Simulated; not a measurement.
# Cs on Nb(110): change of the work function

How does one ordered layer of Cs (hollow site) change the work function of Nb(110), and what dipole does each adsorbate carry?

Method: plane-wave DFT, PBE, built-in PAW.

**1. Starting point**

The cell holds 4 atoms: 4 Nb. Cell: a = 2.858 Å, b = 2.858 Å, c = 25.000 Å, α = 90.0°, β = 90.0°, γ = 70.5°. Vacuum lies along c.

**2. The clean slab**

The bare slab comes first, as the zero from which every change is counted. The two lowest layers are held at bulk places and the upper ones relax. The dipole correction removes the false field that a one-sided slab makes across the periodic vacuum, so each face gets a flat vacuum level of its own.

input.yaml reads:

```yaml
crystal:
  lattice:
    - [2.3334523779, -1.65, 0.0]
    - [2.3334523779, 1.65, 0.0]
    - [0.0, 0.0, 25.0003571337]
  atoms:
    - { symbol: Nb, position: [0.0, 0.0, 0.3599948573] }
    - { symbol: Nb, position: [0.5, 0.5, 0.4533316191] }
    - { symbol: Nb, position: [0.0, 0.0, 0.5466683809] }
    - { symbol: Nb, position: [0.5, 0.5, 0.6400051427] }
kpoints:
  mp_grid: { grid: [11, 11, 1] }
hamiltonian:
  xc: pbe
scf:
  occupations: { method: fermi_dirac, width: 0.1 }
  convergence: { dr2_threshold: 1.0e-08 }
efield:
  axis: 3
  dipole_correction: true
  ramp_position: 0.97
  ramp_width: 0.06
relax:
  f_tol: 0.02
  max_steps: 60
  constraints: [{ sites: [0, 1] }]
output:
  write_potential: true
  write_density: true
  volumetric_format: npy
```

Launch:

```console
dft run input.yaml --threads 4 --pin off --max-ram 6144MiB --backend cpu --events-out ev --progress --plain --runs-dir out
```

Numbers of over 12 decimals in the logs are rounded to 6 here.

Output:

```text
Engine: dft, aarch64-unknown-linux-gnu
Pseudopotentials: kind: paw
Pseudopotential: Nb, paw, valence charge 13, recommended cutoff 420 eV (normal), Nb.paw
Functional definition: PBE
  parameter kappa = 0.804
  parameter beta = 0.066725
  exchange = pbe_x(kappa = kappa, mu = beta*pi^2/3)
  correlation = pbe_c(beta = beta)
Crystal: 4 atoms, lattice volume = 192.513 Å³
Basis set: ecut = 420 eV, 3769 PW (Γ), exchange–correlation on 40×40×360 points (8 copies of the dense FFT grid, shifted against one another)
Bands: 32, of which v1, the nominal top of the filled ones, is band 26 counted from 1 (25 counted from 0)
Symmetry: 4 space group operations
k-points: 36 of 121
Non-local potential: Nb, projectors of the file, l = 0: 3, l = 1: 2, l = 2: 2, l = 3: 1
PAW form: soft (Blöchl's): semilocal exchange-correlation on the pseudo side does not see the compensation charge
PAW one-centre angular grid: Nb, 590 points (default); XC on 64 Gauss nodes
Initial density: superposition of atomic densities (neutral atoms: chi_scale 0, normalization atom), corrected by the library's trained network
Initial wavefunctions: pseudopotential atomic-orbital guess
Functional: x = pbe(κ = 0.804, μ = 0.219515), c = pbe(β = 0.066725)
SCF iter   1: F=—  HF=-18207.305122 eV  |F-HF|=—  |Δ(HF+E_count)|=         —  Δρ=9.53e-3  dr2=3.20e0  ethr=1.77e-3  p=0.000 e·Å  D=2.85e-14 V/Å  ΔV_dip=-0.00 eV  dr2_dipole=2.46e-7  V_vac-E_F(+/−)=4.88/4.88 eV  ⟨swp⟩=7.8  Hψ=5511  notcnv=0
efield: sawtooth ramp at fractional position 0.9700 (set: `efield.ramp_position`, or a place that a band, a saddle search or an elastic batch's reference lends), width 0.0600; the density the first Hamiltonian is built on has a dipole p = 0.000 e·Å; the dipole correction subtracts the counter field D = 2.85e-14 V/Å, which shifts the + side's vacuum level by -0.00 eV against the − side's; the planar-averaged density in the ramp window peaks in size at 3.8e-6 e/Å³
preconditioner: auto → LDOS  [metal: Δε(μ)=0.027 eV  Ē_g=3.353 eV  σ=0.100 eV  W_gap=0.07  n_scr=16 (ndim 8)  ℏωp=12.0 eV  f_vac=0.550  D(μ)=5.55/eV (n_scr^D=18)  β→1.0]
SCF iter   2: F=—  HF=-18207.205434 eV  |F-HF|=—  |Δ(HF+E_count)|=   9.97e-2  Δρ=2.37e-3  dr2=4.31e-2  ethr=1.77e-3  p=0.000 e·Å  D=4.34e-5 V/Å  ΔV_dip=-0.00 eV  dr2_dipole=4.30e-7  V_vac-E_F(+/−)=4.52/4.53 eV  ⟨swp⟩=1.9  Hψ=1509  notcnv=0
SCF iter   3: F=—  HF=-18207.205955 eV  |F-HF|=—  |Δ(HF+E_count)|=   5.22e-4  Δρ=7.17e-4  dr2=6.64e-3  ethr=8.29e-5  p=0.000 e·Å  D=6.08e-6 V/Å  ΔV_dip=-0.00 eV  dr2_dipole=3.43e-9  V_vac-E_F(+/−)=4.55/4.55 eV  ⟨swp⟩=2.5  Hψ=1665  notcnv=0
SCF iter   4: F=—  HF=-18207.205758 eV  |F-HF|=—  |Δ(HF+E_count)|=   1.97e-4  Δρ=1.83e-4  dr2=1.15e-4  ethr=1.28e-5  p=0.000 e·Å  D=4.83e-6 V/Å  ΔV_dip=-0.00 eV  dr2_dipole=6.43e-11  V_vac-E_F(+/−)=4.53/4.53 eV  ⟨swp⟩=2.1  Hψ=1514  notcnv=0
SCF iter   5: F=—  HF=-18207.205759 eV  |F-HF|=—  |Δ(HF+E_count)|=   7.82e-7  Δρ=4.39e-5  dr2=4.87e-6  ethr=2.20e-7  p=0.000 e·Å  D=1.77e-6 V/Å  ΔV_dip=-0.00 eV  dr2_dipole=1.40e-10  V_vac-E_F(+/−)=4.53/4.53 eV  ⟨swp⟩=2.9  Hψ=2026  notcnv=0
SCF iter   6: F=—  HF=-18207.205616 eV  |F-HF|=—  |Δ(HF+E_count)|=   1.43e-4  Δρ=1.62e-5  dr2=5.65e-7  ethr=9.36e-9  p=0.000 e·Å  D=9.65e-7 V/Å  ΔV_dip=-0.00 eV  dr2_dipole=1.03e-13  V_vac-E_F(+/−)=4.53/4.53 eV  ⟨swp⟩=2.6  Hψ=2134  notcnv=0
SCF iter   7: F=—  HF=-18207.205616 eV  |F-HF|=—  |Δ(HF+E_count)|=   3.90e-7  Δρ=5.69e-6  dr2=1.97e-7  ethr=1.09e-9  p=0.000 e·Å  D=3.14e-7 V/Å  ΔV_dip=-0.00 eV  dr2_dipole=5.66e-12  V_vac-E_F(+/−)=4.53/4.53 eV  ⟨swp⟩=2.5  Hψ=2112  notcnv=0
SCF iter   8: F=-18207.205616 eV  HF=-18207.205616 eV  |F-HF|=1.47e-8  |Δ(HF+E_count)|=   3.00e-8  Δρ=1.50e-6  dr2=6.77e-9  ethr=1.92e-11  p=0.000 e·Å  D=1.66e-7 V/Å  ΔV_dip=-0.00 eV  dr2_dipole=4.43e-13  V_vac-E_F(+/−)=4.53/4.53 eV  ⟨swp⟩=8.8  Hψ=9054  notcnv=0
SCF 1 converged in 8 iterations: F = -18207.205616 eV  dr2 = 6.77e-9
  greatest PAW one-centre occupation: 0.998 electrons in one spin orbital (limit 2), on the Nb atom at site 1 (counted from 0), in its partial waves of l = 0
relax step   1: F+E_penalty+E_count = -18207.20561635 eV  Δ(F+E_penalty+E_count) = +0.000e0 eV  max|allowed force component| = 4.320e-1 eV/Å  Δτ_max = 0.0000 Å  (8 SCF iters, accepted)
Initial density: handed on by an earlier stage of this run
Initial wavefunctions: those handed on with the density
iter 1 solved again at ethr=1.01e-3 eV; its pass at ethr=3.10e-3 eV (dr2=5.26e-1 eV) is discarded
SCF iter   1: F=—  HF=-18207.243006 eV  |F-HF|=—  |Δ(HF+E_count)|=         —  Δρ=7.87e-3  dr2=6.10e-1  ethr=1.01e-3  p=0.000 e·Å  D=4.74e-7 V/Å  ΔV_dip=-0.00 eV  dr2_dipole=3.47e-2  V_vac-E_F(+/−)=4.55/4.55 eV  ⟨swp⟩=1.3  Hψ=4218  notcnv=0
efield: sawtooth ramp at fractional position 0.9700 (set: `efield.ramp_position`, or a place that a band, a saddle search or an elastic batch's reference lends), width 0.0600; the density the first Hamiltonian is built on has a dipole p = 0.000 e·Å; the dipole correction subtracts the counter field D = 4.74e-7 V/Å, which shifts the + side's vacuum level by -0.00 eV against the − side's; the planar-averaged density in the ramp window peaks in size at 1.8e-6 e/Å³
preconditioner: auto → LDOS  [metal: Δε(μ)=0.025 eV  Ē_g=3.380 eV  σ=0.100 eV  W_gap=0.06  n_scr=16 (ndim 8)  ℏωp=12.0 eV  f_vac=0.554  D(μ)=5.05/eV (n_scr^D=16)  β→1.0]
SCF iter   2: F=—  HF=-18207.211273 eV  |F-HF|=—  |Δ(HF+E_count)|=   3.17e-2  Δρ=3.77e-3  dr2=9.41e-2  ethr=1.01e-3  p=0.009 e·Å  D=8.23e-3 V/Å  ΔV_dip=-0.21 eV  dr2_dipole=4.48e-3  V_vac-E_F(+/−)=4.33/4.54 eV  ⟨swp⟩=2.9  Hψ=1780  notcnv=0
SCF iter   3: F=—  HF=-18207.203972 eV  |F-HF|=—  |Δ(HF+E_count)|=   7.30e-3  Δρ=1.72e-3  dr2=2.63e-2  ethr=1.81e-4  p=0.003 e·Å  D=3.26e-3 V/Å  ΔV_dip=-0.08 eV  dr2_dipole=1.81e-6  V_vac-E_F(+/−)=4.46/4.54 eV  ⟨swp⟩=3.1  Hψ=2260  notcnv=0
SCF iter   4: F=—  HF=-18207.200350 eV  |F-HF|=—  |Δ(HF+E_count)|=   3.62e-3  Δρ=4.64e-4  dr2=2.02e-3  ethr=5.06e-5  p=0.004 e·Å  D=4.06e-3 V/Å  ΔV_dip=-0.10 eV  dr2_dipole=2.57e-5  V_vac-E_F(+/−)=4.44/4.54 eV  ⟨swp⟩=2.1  Hψ=1587  notcnv=0
SCF iter   5: F=—  HF=-18207.200201 eV  |F-HF|=—  |Δ(HF+E_count)|=   1.49e-4  Δρ=9.45e-5  dr2=5.42e-5  ethr=3.88e-6  p=0.005 e·Å  D=4.40e-3 V/Å  ΔV_dip=-0.11 eV  dr2_dipole=9.87e-7  V_vac-E_F(+/−)=4.43/4.54 eV  ⟨swp⟩=2.1  Hψ=1535  notcnv=0
SCF iter   6: F=—  HF=-18207.200208 eV  |F-HF|=—  |Δ(HF+E_count)|=   7.62e-6  Δρ=2.58e-5  dr2=4.52e-6  ethr=1.04e-7  p=0.005 e·Å  D=4.34e-3 V/Å  ΔV_dip=-0.11 eV  dr2_dipole=1.53e-6  V_vac-E_F(+/−)=4.43/4.53 eV  ⟨swp⟩=2.5  Hψ=1805  notcnv=0
[...]
SCF iter   2: F=—  HF=-18207.226476 eV  |F-HF|=—  |Δ(HF+E_count)|=   1.02e-2  Δρ=1.83e-3  dr2=2.03e-2  ethr=3.38e-4  p=-0.000 e·Å  D=-1.77e-4 V/Å  ΔV_dip=0.00 eV  dr2_dipole=3.52e-3  V_vac-E_F(+/−)=4.53/4.53 eV  ⟨swp⟩=2.1  Hψ=1701  notcnv=0
SCF iter   3: F=—  HF=-18207.225718 eV  |F-HF|=—  |Δ(HF+E_count)|=   7.58e-4  Δρ=9.16e-4  dr2=7.50e-3  ethr=3.91e-5  p=0.003 e·Å  D=2.41e-3 V/Å  ΔV_dip=-0.06 eV  dr2_dipole=6.14e-5  V_vac-E_F(+/−)=4.47/4.53 eV  ⟨swp⟩=3.2  Hψ=2217  notcnv=0
SCF iter   4: F=—  HF=-18207.224712 eV  |F-HF|=—  |Δ(HF+E_count)|=   1.01e-3  Δρ=3.13e-4  dr2=8.81e-4  ethr=1.44e-5  p=0.002 e·Å  D=2.02e-3 V/Å  ΔV_dip=-0.05 eV  dr2_dipole=1.89e-5  V_vac-E_F(+/−)=4.48/4.53 eV  ⟨swp⟩=2.1  Hψ=1544  notcnv=0
SCF iter   5: F=—  HF=-18207.224610 eV  |F-HF|=—  |Δ(HF+E_count)|=   1.02e-4  Δρ=8.07e-5  dr2=5.57e-5  ethr=1.69e-6  p=0.002 e·Å  D=1.75e-3 V/Å  ΔV_dip=-0.04 eV  dr2_dipole=4.87e-7  V_vac-E_F(+/−)=4.49/4.53 eV  ⟨swp⟩=2.3  Hψ=1579  notcnv=0
SCF iter   6: F=—  HF=-18207.224606 eV  |F-HF|=—  |Δ(HF+E_count)|=   4.16e-6  Δρ=1.70e-5  dr2=2.18e-6  ethr=1.07e-7  p=0.002 e·Å  D=1.74e-3 V/Å  ΔV_dip=-0.04 eV  dr2_dipole=4.27e-7  V_vac-E_F(+/−)=4.49/4.53 eV  ⟨swp⟩=2.2  Hψ=1677  notcnv=0
SCF iter   7: F=—  HF=-18207.224457 eV  |F-HF|=—  |Δ(HF+E_count)|=   1.49e-4  Δρ=4.37e-6  dr2=4.10e-8  ethr=4.20e-9  p=0.002 e·Å  D=1.73e-3 V/Å  ΔV_dip=-0.04 eV  dr2_dipole=2.97e-10  V_vac-E_F(+/−)=4.49/4.53 eV  ⟨swp⟩=2.4  Hψ=1954  notcnv=0
SCF iter   8: F=-18207.224457 eV  HF=-18207.224457 eV  |F-HF|=9.66e-9  |Δ(HF+E_count)|=   6.00e-8  Δρ=1.29e-6  dr2=3.04e-9  ethr=1.92e-11  p=0.002 e·Å  D=1.73e-3 V/Å  ΔV_dip=-0.04 eV  dr2_dipole=3.88e-13  V_vac-E_F(+/−)=4.49/4.53 eV  ⟨swp⟩=10.1  Hψ=8454  notcnv=0
SCF 3 converged in 8 iterations: F = -18207.224457 eV  dr2 = 3.04e-9
relax step   3: F+E_penalty+E_count = -18207.22445713 eV  Δ(F+E_penalty+E_count) = -1.884e-2 eV  max|allowed force component| = 2.341e-2 eV/Å  Δτ_max = 0.0571 Å  (8 SCF iters, accepted)
SCF iter   1: F=—  HF=-18207.224866 eV  |F-HF|=—  |Δ(HF+E_count)|=         —  Δρ=6.46e-4  dr2=5.72e-3  ethr=7.82e-5  p=0.002 e·Å  D=1.73e-3 V/Å  ΔV_dip=-0.04 eV  dr2_dipole=5.83e-4  V_vac-E_F(+/−)=4.49/4.53 eV  ⟨swp⟩=1.8  Hψ=1867  notcnv=0
efield: sawtooth ramp at fractional position 0.9700 (set: `efield.ramp_position`, or a place that a band, a saddle search or an elastic batch's reference lends), width 0.0600; the density the first Hamiltonian is built on has a dipole p = 0.002 e·Å; the dipole correction subtracts the counter field D = 1.73e-3 V/Å, which shifts the + side's vacuum level by -0.04 eV against the − side's; the planar-averaged density in the ramp window peaks in size at 8.6e-7 e/Å³
preconditioner: auto → LDOS  [metal: Δε(μ)=0.006 eV  Ē_g=3.328 eV  σ=0.100 eV  W_gap=0.01  n_scr=16 (ndim 8)  ℏωp=12.0 eV  f_vac=0.551  D(μ)=5.25/eV (n_scr^D=16)  β→1.0]
SCF iter   2: F=—  HF=-18207.224659 eV  |F-HF|=—  |Δ(HF+E_count)|=   2.07e-4  Δρ=1.62e-4  dr2=1.58e-4  ethr=1.10e-5  p=0.002 e·Å  D=2.09e-3 V/Å  ΔV_dip=-0.05 eV  dr2_dipole=6.48e-6  V_vac-E_F(+/−)=4.48/4.53 eV  ⟨swp⟩=1.1  Hψ=1442  notcnv=0
SCF iter   3: F=—  HF=-18207.224660 eV  |F-HF|=—  |Δ(HF+E_count)|=   1.79e-6  Δρ=8.67e-5  dr2=6.37e-5  ethr=3.05e-7  p=0.002 e·Å  D=1.85e-3 V/Å  ΔV_dip=-0.05 eV  dr2_dipole=6.18e-6  V_vac-E_F(+/−)=4.49/4.53 eV  ⟨swp⟩=3.5  Hψ=2378  notcnv=0
SCF iter   4: F=—  HF=-18207.224658 eV  |F-HF|=—  |Δ(HF+E_count)|=   1.87e-6  Δρ=1.98e-5  dr2=1.95e-6  ethr=1.22e-7  p=0.002 e·Å  D=1.91e-3 V/Å  ΔV_dip=-0.05 eV  dr2_dipole=6.77e-8  V_vac-E_F(+/−)=4.48/4.53 eV  ⟨swp⟩=2.1  Hψ=1571  notcnv=0
SCF iter   5: F=—  HF=-18207.224507 eV  |F-HF|=—  |Δ(HF+E_count)|=   1.51e-4  Δρ=5.15e-6  dr2=1.68e-7  ethr=3.76e-9  p=0.002 e·Å  D=1.90e-3 V/Å  ΔV_dip=-0.05 eV  dr2_dipole=2.13e-8  V_vac-E_F(+/−)=4.48/4.53 eV  ⟨swp⟩=2.3  Hψ=1867  notcnv=0
SCF iter   6: F=—  HF=-18207.224508 eV  |F-HF|=—  |Δ(HF+E_count)|=   6.32e-8  Δρ=1.86e-6  dr2=1.27e-8  ethr=3.23e-10  p=0.002 e·Å  D=1.89e-3 V/Å  ΔV_dip=-0.05 eV  dr2_dipole=2.78e-11  V_vac-E_F(+/−)=4.48/4.53 eV  ⟨swp⟩=2.4  Hψ=1789  notcnv=0
SCF iter   7: F=-18207.224508 eV  HF=-18207.224508 eV  |F-HF|=1.71e-9  |Δ(HF+E_count)|=   1.13e-8  Δρ=6.45e-7  dr2=1.62e-9  ethr=1.92e-11  p=0.002 e·Å  D=1.89e-3 V/Å  ΔV_dip=-0.05 eV  dr2_dipole=2.65e-10  V_vac-E_F(+/−)=4.48/4.53 eV  ⟨swp⟩=9.9  Hψ=7944  notcnv=0
SCF 4 converged in 7 iterations: F = -18207.224508 eV  dr2 = 1.62e-9
relax step   4: F+E_penalty+E_count = -18207.22450756 eV  Δ(F+E_penalty+E_count) = -5.043e-5 eV  max|allowed force component| = 6.365e-3 eV/Å  Δτ_max = 0.0102 Å  (7 SCF iters, accepted)
NSCF: frozen V_eff on 36 k-points
the band table was solved once a step of the walk had ended and its energy, with any forces and stress, was formed, with the checks that follow a solve (5504 applications of the Hamiltonian). They found nothing against the state; the energy, forces and stress were not computed again (output.eigenvalues in the input reference)
WARN: The output density's exchange-correlation potential varies sharply where the density is thin. Do not read a vacuum level from v_tot or v_xc, or from such a field of the output density. On a cell that repeats whose density bears no net charge and no dipole along the vacuum's axis use v_es (v_loc + v_h of the components); under efield.dipole_correction with no amplitude use v_es + v_field, which holds any externa [...]
SCF converged after 7 iterations
Free energy (F): -18207.224508 eV
Harris-Foulkes:  -18207.224508 eV  (|F-HF|=1.71e-9)
Internal energy: -18207.049825 eV  (E = F + TS)
E sigma→0 (E₀):  -18207.137166 eV
Entropy (-TS):   -0.174683 eV (-43.671 meV/atom)
Fermi energy:    4.002784 eV
Dipole field:    D = 0.001864 V/Å  (p = 0.001984 e·Å, saw-weighted, corrected)
Work function:   Φ+ = 4.4851 eV   Φ− = 4.5317 eV
Levels:          The Fermi level and band energies are counted from a zero that moves with the ramp; work functions are not
--- Per-component energies (eV) ---
  E_band       = -991.022649
  E_kinetic    = 1575.243257
  E_local      = -56409.949376  (includes V_loc(G=0)·N_el)
  E_nonlocal   = 481.652767
  E_hartree    = 27320.615748
  E_xc         = -699.426025
  E_vxc        = -848.092034  (∫ρ·V_xc dr)
  E_paw        = -12294.015018  (= ΣΔE_a)
  E_vpaw       = -431.108752  (= ΣTr[D̂ρ^β])
  E_aug_tail   = 0.000027  (compensation charges beyond the density's cutoff)
  E_efield     = 0.000002  (sawtooth field / dipole correction)
  E_vefield    = 0.000924  (∫n·V_field dr)
  E_ewald      = 21818.828793
  E_smearing   = -0.174683  (= −TS)
  E_closure    = 0.000000  (closes the sum)
  Σ components = -18207.224508   (vs F -18207.224508, Δ=0.00e0)
--- Forces (eV/Å), atoms counted from 1 ---
  atom   1  Nb     0.00000000     0.00000000     0.37911248
  atom   2  Nb     0.00000000     0.00000000    -0.38987372
  atom   3  Nb     0.00000000     0.00000000     0.00439573
  atom   4  Nb     0.00000000     0.00000000     0.00636541
  max |Σ_I F_I| component: 1.05e-7 eV/Å
--- Band table (eV; the first three rows and the last of 36) ---
  k-point 0: bands = [... 22 lower, 3.4633, 3.5103, 3.6844, 4.0713, 4.1754, 4.6362, 4.6630, 5.7048, ... 2 higher]
  k-point 1: bands = [... 22 lower, 3.3794, 3.4679, 3.6416, 3.9903, 4.2794, 4.3705, 4.7471, 5.2229, ... 2 higher]
  k-point 2: bands = [... 22 lower, 3.1658, 3.3250, 3.5708, 3.6814, 3.8095, 4.3389, 4.9238, 5.1158, ... 2 higher]
  k-point 35: bands = [... 22 lower, 2.5917, 3.3361, 3.6353, 5.2136, 5.4972, 6.3287, 6.4209, 6.6436, ... 2 higher]
--- Relaxed structure (4 steps of the walk, 3 accepted, 0 SCFs on fresh bases) ---
  F+E_penalty+E_count = -18207.22450756 eV   max|allowed force component| = 6.365e-3 eV/Å
  atoms:
    - { symbol: Nb, position: [0.0, 0.0, 0.359995] }
    - { symbol: Nb, position: [0.5, 0.5, 0.4533316191] }
    - { symbol: Nb, position: [0.0, 0.0, 0.547843] }
    - { symbol: Nb, position: [0.5, 0.5, 0.637312] }
```

Wall time 48 s (4 threads of Arm Neoverse N1, shared host); peak memory 0.54 GiB; 2.3 min of CPU time.

Relaxation path:

| step | energy less that of the first step (eV) | largest force component (eV/Å) |
| --- | --- | --- |
| 1 | 0.0000 | 0.4320 |
| 2 | 0.0056 | 0.6145 |
| 3 | -0.0188 | 0.0234 |
| 4 | -0.0189 | 0.0064 |

Relaxation step 2 was tried and not accepted.

The run keeps the 4 symmetry operations that it works with, so distortions that break them were not tested.

The atoms that moved most (Å):

| atom | dx | dy | dz | length |
| --- | --- | --- | --- | --- |
| Nb4 | 0.000 | 0.000 | -0.067 | 0.067 |
| Nb3 | 0.000 | 0.000 | 0.029 | 0.029 |

Final coordinates:

```xyz
4
Lattice="2.3335 -1.6500 0.0000 2.3335 1.6500 0.0000 0.0000 0.0000 25.0004" Properties=species:S:1:pos:R:3
Nb    0.0000    0.0000    9.0000
Nb    2.3335    0.0000   11.3335
Nb    0.0000    0.0000   13.6963
Nb    2.3335    0.0000   15.9330
```

This step gave:

| Quantity | Value |
| --- | --- |
| energy at zero smearing | -18207.1372 eV |
| work function, upper face | 4.485 eV |
| work function, lower face | 4.532 eV |
| dipole along the normal | 0.001984 e·Å |
| step between the vacuum levels | -0.04661 eV |

Running mean over 2.333 Å of the planar mean; the ramp of the sawtooth is left out. The electron's electrostatic potential energy less the Fermi level by z:

| z (Å) | electron's electrostatic potential energy less the Fermi level (eV) |
| --- | --- |
| 4 | 4.53 |
| 5 | 4.51 |
| 6 | 4.34 |
| 7 | 2.79 |
| 8 | -5.86 |
| 9 | -11.0 |
| 10 | -10.9 |
| 11 | -10.9 |
| 12 | -10.8 |
| 13 | -10.7 |
| 14 | -11.2 |
| 15 | -11.9 |
| 16 | -11.1 |
| 17 | -5.17 |
| 18 | 2.99 |
| 19 | 4.32 |
| 20 | 4.47 |
| 21 | 4.48 |

The relaxation took 4 steps and lowered the energy by 0.019 eV; the largest force on the free atoms ends at 0.0064 eV/Å.

The work function of the upper face is 4.49 eV.

(Continued in part 2 of 5.)

[Logs are printed without paths, hosts, clocks, repeated set-up lines and the standing remarks that a program may print on its own settings, such as how far it seeks lower states.]

[Hosts, paths, dates, database ids (printed as entryN), source tags and the programs' standing remarks are cut or masked in the printed files.]

[Maps of the electrostatic potential energy from the program leave out the sawtooth potential of an applied field or a dipole correction, so their vacuum need not be flat; planar profiles and work functions include it.]
